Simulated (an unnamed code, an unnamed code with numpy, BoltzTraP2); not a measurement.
# CsCuBr2 (invented, CuAu-ordered zincblende type): band edges, effective masses and transport, part 3 of 4

How do electrons and holes move in CsCuBr2 (invented, CuAu-ordered zincblende type)? Find the band edges, their curvature and the transport coefficients against doping.

unnamed code; DFT PBE, scalar-relativistic, plane waves, PAW.

So far, gap on the ground-state mesh (eV): step 2 (a first look on a coarse mesh) 1.11; step 3 (relaxing cell and atoms) 0.986; step 4 (relaxing cell and atoms, k-mesh 6×6×4, smearing width 0.02 eV) 1.02. The relaxed cell has a = 4.645, c = 7.237 Å (conventional setting).

### Step 7. Search between mesh points

An extremum need not lie on a mesh point. Small steps around each candidate give slope and curvature, and a Newton step moves towards the true extremum.

Input file input.yaml:

```yaml
crystal:
  lattice:
    - [4.644885591, 0.0, 0.0]
    - [0.0, 4.644885591, 0.0]
    - [0.0, 0.0, 7.2366186843]
  atoms:
    - { symbol: Cs, position: [0.0, 0.0, 0.0] }
    - { symbol: Cu, position: [0.5, 0.5, 0.5] }
    - { symbol: Br, position: [0.0, 0.5, 0.3530669792] }
    - { symbol: Br, position: [0.5, 0.0, 0.6469330208] }
kpoints:
  mp_grid: { grid: [6, 6, 4] }
hamiltonian:
  xc: pbe
scf:
  occupations: { method: gaussian, width: 0.01 }
  n_extra_bands: 10
output:
  eigenvalues: true
  eigenstates:
    kpoints:
      - [0.166666667, 0.166666667, 0.0]
      - [0.206782826, 0.166666667, 0.0]
      - [0.166666667, 0.206782826, 0.0]
      - [0.166666667, 0.166666667, 0.0625]
      - [0.195033075, 0.195033075, 0.0]
      - [0.195033075, 0.138300258, 0.0]
      - [0.195033075, 0.166666667, 0.044194174]
      - [0.195033075, 0.166666667, -0.044194174]
      - [0.166666667, 0.195033075, 0.044194174]
      - [0.166666667, 0.195033075, -0.044194174]
      - [0.126550507, 0.166666667, 0.0]
      - [0.166666667, 0.126550507, 0.0]
      - [0.166666667, 0.166666667, -0.0625]
      - [0.138300258, 0.138300258, 0.0]
      - [0.138300258, 0.195033075, 0.0]
      - [0.138300258, 0.166666667, -0.044194174]
      - [0.138300258, 0.166666667, 0.044194174]
      - [0.166666667, 0.138300258, -0.044194174]
      - [0.166666667, 0.138300258, 0.044194174]
checkpoint:
  read: start.run
  write: ck
  compress: false
  write_wavefunctions: false
  write_every: 100000
```

On the command line:

```
dft run input.yaml --threads 2 --pin off --max-ram 5120MiB --backend cpu --events-out ev --progress --plain --runs-dir out
```

Numbers of over 12 decimals in the logs are rounded to 6 here.

Output:

```text
[...]
Crystal: 4 atoms, lattice volume = 156.130 Å³
Basis set: ecut = 420 eV, 3057 PW (Γ)
Bands: 31, of which v1, the nominal top of the filled ones, is band 21 counted from 1 (20 counted from 0)
Symmetry: 8 space group operations
[...]
k-points: 30 of 144 (time reversal used)
[...]
SCF iter   3: F=-17865.865092 eV  HF=-17865.865092 eV  |F-HF|=4.21e-9  |Δ(HF+E_count)|=   6.82e-9  Δρ=5.21e-7  dr2=4.45e-10  ethr=2.37e-12  ⟨swp⟩=1.0  Hψ=2382  notcnv=0
SCF 1 converged in 3 iterations: F = -17865.865092 eV  dr2 = 4.45e-10
[...]
SCF converged after 3 iterations
Free energy (F): -17865.865092 eV
[...]
Internal energy: -17865.865092 eV  (E = F + TS)
E sigma→0 (E₀):  -17865.865092 eV
Fermi energy:    4.281392 eV
[...]
--- Band table (eV; the first three rows and the last of 30) ---
  k-point 0: bands = [... 17 lower, 2.9627, 3.5388, 3.5388, 3.6041, 4.7933, 6.6162, 7.3753, 8.1072, ... 6 higher]
  k-point 1: bands = [... 17 lower, 2.9559, 3.5528, 3.5532, 3.5532, 5.1478, 6.7071, 7.1081, 8.2643, ... 6 higher]
  k-point 2: bands = [... 17 lower, 2.9497, 3.5170, 3.5678, 3.5678, 5.7617, 6.1573, 7.6365, 7.7109, ... 6 higher]
  k-point 29: bands = [... 17 lower, 2.8071, 2.8071, 3.3266, 3.3351, 6.8794, 7.6161, 7.6161, 9.2429, ... 6 higher]
```

Elapsed: 8.5 s, on 2 threads of Arm Neoverse V2, shared host; peak memory 0.42 GiB.

### Step 8. Effective masses

Central differences along 13 directions give the curvature at each extremum. Two step lengths are used, which the caption names.

input.yaml, the sections that differ from step 7:

```yaml
output:
  eigenvalues: true
  eigenstates:
    kpoints:
      - [0.0, 0.0, 0.0]
      - [0.005914052, 0.0, 0.0]
      - [0.0, 0.005914052, 0.0]
      - [0.0, 0.0, 0.009213949]
      - [0.004181866, 0.004181866, 0.0]
      - [0.004181866, -0.004181866, 0.0]
      - [0.004181866, 0.0, 0.006515246]
      - [0.004181866, 0.0, -0.006515246]
      [... 98 more points cut here ...]
# crystal, kpoints, hamiltonian, scf, checkpoint: as in step 7
```

Output:

```text
[...]
Crystal: 4 atoms, lattice volume = 156.130 Å³
Basis set: ecut = 420 eV, 3057 PW (Γ)
Bands: 31, of which v1, the nominal top of the filled ones, is band 21 counted from 1 (20 counted from 0)
Symmetry: 8 space group operations
[...]
k-points: 30 of 144 (time reversal used)
[...]
SCF iter   3: F=-17865.865092 eV  HF=-17865.865092 eV  |F-HF|=4.21e-9  |Δ(HF+E_count)|=   6.82e-9  Δρ=5.21e-7  dr2=4.45e-10  ethr=2.37e-12  ⟨swp⟩=1.0  Hψ=2382  notcnv=0
SCF 1 converged in 3 iterations: F = -17865.865092 eV  dr2 = 4.45e-10
[...]
SCF converged after 3 iterations
Free energy (F): -17865.865092 eV
[...]
Internal energy: -17865.865092 eV  (E = F + TS)
E sigma→0 (E₀):  -17865.865092 eV
Fermi energy:    4.281392 eV
[...]
--- Band table (eV; the first three rows and the last of 30) ---
  k-point 0: bands = [... 17 lower, 2.9627, 3.5388, 3.5388, 3.6041, 4.7933, 6.6162, 7.3753, 8.1072, ... 6 higher]
  k-point 1: bands = [... 17 lower, 2.9559, 3.5528, 3.5532, 3.5532, 5.1478, 6.7071, 7.1081, 8.2643, ... 6 higher]
  k-point 2: bands = [... 17 lower, 2.9497, 3.5170, 3.5678, 3.5678, 5.7617, 6.1573, 7.6365, 7.7109, ... 6 higher]
  k-point 29: bands = [... 17 lower, 2.8071, 2.8071, 3.3266, 3.3351, 6.8794, 7.6161, 7.6161, 9.2429, ... 6 higher]
```

The job ended after 23 s (2 threads; peak memory 0.53 GiB; 46 s of CPU time).

Numbers from this step:

```
gap                             : 1.024 eV
least direct gap at the extrema : 1.189 eV
```

Principal masses from central differences at 0.008 and 0.03 1/Å; none where several bands meet, where no mass tensor could be fitted or where the gap at the point is too small for a parabola. Band extrema:

```csv
band,point,k1,k2,k3,valleys in the zone,degeneracy,E - E_VBM (eV),direct gap there (eV),m1 (m_e),m2 (m_e),m3 (m_e),DOS mass of one valley (m_e),conductivity mass (m_e),non-parabolicity (1/eV)
conduction,Γ,0,0,0,1,1,1.024,1.189,0.319,0.319,0.446,0.356,0.352,-
valence,Γ-M 0.34,0.1681,0.1681,0,4,1,0,1.992,1.82,3.39,8.33,3.72,3.11,-
```

Cartesian directions of the cell. Directional masses, by row:

```csv
band,point,branch from the edge,offset from the edge (eV),m along 100 (m_e),m along 010 (m_e),m along 001 (m_e),m along 110 (m_e),m along 101 (m_e),m along 011 (m_e),m along 111 (m_e)
conduction,Γ,1,0,0.319,0.319,0.447,0.319,0.372,0.372,0.352
valence,Γ-M 0.34,1,0,2.37,2.37,8.37,1.82,3.69,3.69,2.46
```

The band alignment (eV, zero at the valence-band maximum):

```csv
,energy (eV)
conduction Γ,1.02
valence Γ-M 0.34,0.00
```

The refined gap is 1.024 eV, within a few meV of the value on the ground-state mesh. Spin–orbit coupling is left out, and with these heavy atoms it can move the edges and change the masses.

### Step 9. Boltzmann transport at constant relaxation time

Boltzmann transport with one relaxation time: doping only moves the chemical potential, and τ drops out of the Seebeck and Hall coefficients.

This step: DFT PBE, scalar-relativistic, plane waves, PAW (unnamed code with numpy post-processing).

Numbers from this step:

```yaml
hole_density_of_states_mass_at_300_k: 12.1 m_e, all valleys
electron_density_of_states_mass_at_300_k: 0.369 m_e, all valleys; rough where light
gap_used: 1.024 eV
```

Rigid bands, constant relaxation time; rows that the mesh does not resolve are left out; y agrees with x. Transport, by row, the first 40 of 48 rows:

```csv
T (K),"doping (cm^-3, + holes)",mu - E_VBM (eV),S x (uV/K),S z (uV/K),sigma/tau x (1/(Ω m s)),sigma/tau z (1/(Ω m s)),kappa_e/tau x (W/(m K s)),kappa_e/tau z (W/(m K s)),S² sigma/tau x (W/(m K² s)),S² sigma/tau z (W/(m K² s)),"R_H, B along z (cm³/C)",Lorenz number (1e-8 V²/K²),conductivity mass (m_e),minority/majority carriers,mean S with tau ~ 1/DOS (uV/K)
300,-1.00e21,1.8,-13.5,-14.3,5.34e19,3.98e19,3.89e14,2.88e14,9.67e9,8.15e9,-0.0058,2.43,0.577,6.00e-31,-3.2
300,-3.00e20,1.42,-27,-25.9,2.00e19,1.45e19,1.45e14,1.05e14,1.46e10,9.78e9,-0.0205,2.41,0.465,5.00e-24,-11.2
300,-1.00e20,1.225,-51.6,-51.7,7.54e18,5.61e18,5.26e13,3.89e13,2.01e10,1.50e10,-0.0623,2.32,0.409,2.80e-20,-30.9
300,-3.00e19,1.111,-105.3,-106.5,2.41e18,1.77e18,1.54e13,1.13e13,2.67e10,2.01e10,-0.209,2.13,0.384,7.60e-18,-72.2
300,-1.00e19,1.054,-176.9,-179.7,8.25e17,5.97e17,4.89e12,3.53e12,2.58e10,1.93e10,-0.626,1.97,0.376,2.10e-16,-137
300,-3.00e18,1.012,-271.1,-275,2.51e17,1.80e17,1.42e12,1.02e12,1.85e10,1.36e10,-2.08,1.88,0.372,3.50e-15,-227.4
300,-1.00e18,0.9808,-363,-367.1,8.41e16,5.99e16,4.66e11,3.34e11,1.11e10,8.07e9,-6.22,1.85,0.371,3.50e-14,-317.9
300,-1.00e17,0.9199,-560.1,-564.3,8.43e15,5.99e15,4.63e10,3.32e10,2.64e9,1.91e9,-62.2,1.84,0.37,3.70e-12,-514.4
300,1.00e17,0.2396,974.8,968.9,8.39e14,1.20e14,2.55e9,3.75e8,7.98e8,1.13e8,43.6,1.02,4.7,3.80e-12,954
300,1.00e18,0.18,776.4,770.5,8.39e15,1.20e15,2.55e10,3.75e9,5.06e9,7.15e8,4.36,1.02,4.7,3.80e-14,755.5
300,3.00e18,0.1516,681.7,675.8,2.52e16,3.61e15,7.66e10,1.13e10,1.17e10,1.65e9,1.45,1.02,4.7,4.20e-15,660.9
300,1.00e19,0.1204,578,572.1,8.39e16,1.20e16,2.55e11,3.75e10,2.80e10,3.94e9,0.435,1.02,4.7,3.70e-16,557.3
300,3.00e19,0.0919,483.4,477.6,2.51e17,3.60e16,7.65e11,1.12e11,5.87e10,8.21e9,0.145,1.02,4.71,4.10e-17,462.9
300,1.00e20,0.0602,379.7,374.4,8.32e17,1.19e17,2.54e12,3.71e11,1.20e11,1.67e10,0.0431,1.02,4.74,3.60e-18,360.4
300,3.00e20,0.0303,285.2,281.2,2.45e18,3.48e17,7.59e12,1.09e12,1.99e11,2.75e10,0.0141,1.03,4.83,3.80e-19,269.1
300,1.00e21,-0.0062,182,181.3,7.65e18,1.07e18,2.49e13,3.32e12,2.53e11,3.51e10,0.00382,1.08,5.16,2.80e-20,176.7
600,-1.00e21,1.796,-27.1,-26.3,5.31e19,3.93e19,7.65e14,5.44e14,3.89e10,2.71e10,-0.0058,2.38,0.581,2.20e-15,-6.1
600,-3.00e20,1.413,-53.5,-52.3,1.98e19,1.44e19,2.75e14,2.02e14,5.67e10,3.93e10,-0.0205,2.32,0.47,1.20e-11,-24.1
600,-1.00e20,1.213,-98.5,-97.9,7.38e18,5.46e18,9.48e13,6.93e13,7.16e10,5.24e10,-0.0623,2.14,0.418,1.70e-9,-62.4
600,-3.00e19,1.086,-175.3,-176.2,2.34e18,1.72e18,2.74e13,2.00e13,7.18e10,5.34e10,-0.208,1.95,0.397,6.70e-8,-131.7
600,-1.00e19,1.009,-260.4,-262.1,7.93e17,5.81e17,8.93e12,6.49e12,5.38e10,3.99e10,-0.625,1.87,0.39,9.00e-7,-213.3
600,-3.00e18,0.9394,-360.5,-362.6,2.40e17,1.75e17,2.65e12,1.92e12,3.11e10,2.30e10,-2.08,1.84,0.388,1.20e-5,-311.9
600,-1.00e18,0.8804,-454.1,-456.3,8.00e16,5.84e16,8.82e11,6.39e11,1.65e10,1.22e10,-6.25,1.83,0.387,1.10e-4,-405.1
600,-1.00e17,0.7609,-649.5,-653,8.10e15,5.90e15,1.05e11,6.66e10,3.42e9,2.52e9,-61.8,2.09,0.387,0.011,-601.9
600,1.00e17,0.5268,755.5,94.2,6.82e14,1.44e14,1.99e11,9.03e10,3.89e8,1280000,-83.3,54,5.67,0.011,-900.9
600,1.00e18,0.4083,819.7,791,5.89e15,7.96e14,5.62e10,1.88e10,3.96e9,4.98e8,1.34,1.74,6.73,1.10e-4,486.9
600,3.00e18,0.3515,727.8,711.1,1.76e16,2.37e15,1.08e11,1.33e10,9.34e9,1.20e9,0.486,1.02,6.74,1.20e-5,706
600,1.00e19,0.2892,624.4,609,5.87e16,7.89e15,3.37e11,2.79e10,2.29e10,2.92e9,0.147,0.934,6.74,1.10e-6,645.6
600,3.00e19,0.2322,529.7,514.4,1.76e17,2.36e16,1.01e12,7.92e10,4.94e10,6.25e9,0.0483,0.929,6.75,1.20e-7,554.9
600,1.00e20,0.1694,425.9,410.4,5.84e17,7.83e16,3.36e12,2.62e11,1.06e11,1.32e10,0.0139,0.934,6.78,1.10e-8,452
600,3.00e20,0.1111,330.9,315.1,1.73e18,2.31e17,1.01e13,7.80e11,1.89e11,2.30e10,0.004,0.95,6.87,1.20e-9,358.4
600,1.00e21,0.0433,226.3,208.7,5.52e18,7.30e17,3.45e13,2.56e12,2.83e11,3.18e10,4.90e-4,1.01,7.19,9.50e-11,258.1
900,-1.00e21,1.788,-40.6,-36.1,5.25e19,3.83e19,1.11e15,7.41e14,8.65e10,4.99e10,-0.00579,2.29,0.59,4.00e-10,-9.2
900,-3.00e20,1.4,-78.9,-77.9,1.94e19,1.42e19,3.88e14,2.84e14,1.21e11,8.59e10,-0.0205,2.22,0.478,2.00e-7,-39.2
900,-1.00e20,1.192,-137.4,-136.3,7.16e18,5.28e18,1.31e14,9.56e13,1.35e11,9.81e10,-0.0624,2.03,0.431,8.80e-6,-91.8
900,-3.00e19,1.046,-223.9,-223.9,2.25e18,1.66e18,3.85e13,2.79e13,1.13e11,8.30e10,-0.208,1.9,0.412,1.90e-4,-174.3
900,-1.00e19,0.9445,-312.7,-313.2,7.62e17,5.60e17,1.29e13,9.23e12,7.44e10,5.49e10,-0.624,1.87,0.407,0.0021,-261.4
900,-3.00e18,0.8471,-410.4,-412.9,2.35e17,1.73e17,4.60e12,2.89e12,3.96e10,2.94e10,-2.03,2.09,0.404,0.024,-360.4
900,-1.00e18,0.7723,-478.2,-491.7,9.24e16,6.73e16,3.39e12,1.31e12,2.11e10,1.63e10,-5.13,3.56,-,0.16,-441.4
900,-1.00e17,0.7097,-489,-550.5,4.33e16,3.05e16,4.72e12,9.79e11,1.03e10,9.23e9,-10.5,9.9,-,0.81,-510.1
```

Mean of the diagonal. The Seebeck coefficient by p-type doping:

```csv
p-type doping (cm^-3),300 K (μV/K),600 K (μV/K),900 K (μV/K)
1.0e17,973,535,-502
1.0e18,774,810,-344
3.0e18,680,722,125
1.0e19,576,619,519
3.0e19,481,525,532
1.0e20,378,421,443
3.0e20,284,326,349
1.0e21,182,220,244
```

The density of states has structure finer than the step of the table below, so its rows give means over 0.1 eV, whole bins alone (the curve runs from -1.5 to 2.52 eV). Peaks (eV: height): -0.94: 27.3, -0.86: 27.9, -0.82: 29.6, -0.70: 10.2, -0.52: 16.0, -0.08: 16.0.

The density of states by energy, zero at the valence-band maximum; means over each step:

energy (eV), density of states (states/eV/cell) and a bar:
```
     -1.1        0.0 
     -1.0        4.9 ######
     -0.9       23.4 ##############################
     -0.8       17.5 ######################
     -0.7        7.0 #########
     -0.6        5.7 #######
     -0.5       12.0 ###############
     -0.4        6.0 ########
     -0.3        5.2 #######
     -0.2        3.8 #####
     -0.1       10.8 ##############
      0.0        3.7 #####
      0.1        0.0 
      0.2        0.0 
      0.3        0.0 
      0.4        0.0 
      0.5        0.0 
      0.6        0.0 
      0.7        0.0 
      0.8        0.0 
      0.9        0.0 
      1.0        0.0 
      1.1        0.1 
      1.2        0.1 
      1.3        0.2 
      1.4        0.2 
      1.5        0.2 
      1.6        0.3 
      1.7        0.3 
      1.8        0.4 
      1.9        0.4 #
      2.0        0.5 #
      2.1        0.6 #
      2.2        0.6 #
      2.3        0.7 #
      2.4        1.0 #
```

The hot, lightly doped rows show conduction by both carriers. Its onset is set by the gap, which a semilocal level does not get right.

Settings: bands on 12×12×8 points, 928 star functions (5 a point), sums on 72×72×48; no shift of the gap.

The thermal density-of-states mass of electrons, 0.37 mₑ, agrees with 0.36 mₑ from the curvature and the valley count.

[end of part 3 of 4]

[Launcher and loader lines and one remark on files are left out of these logs.]

[Logs are printed without paths, hosts, clocks, repeated set-up lines and the standing remarks that a program may print on its own settings, such as how far it seeks lower states.]

[Hosts, paths, dates, database ids (printed as entryN), source tags and the programs' standing remarks are cut or masked in the printed files.]
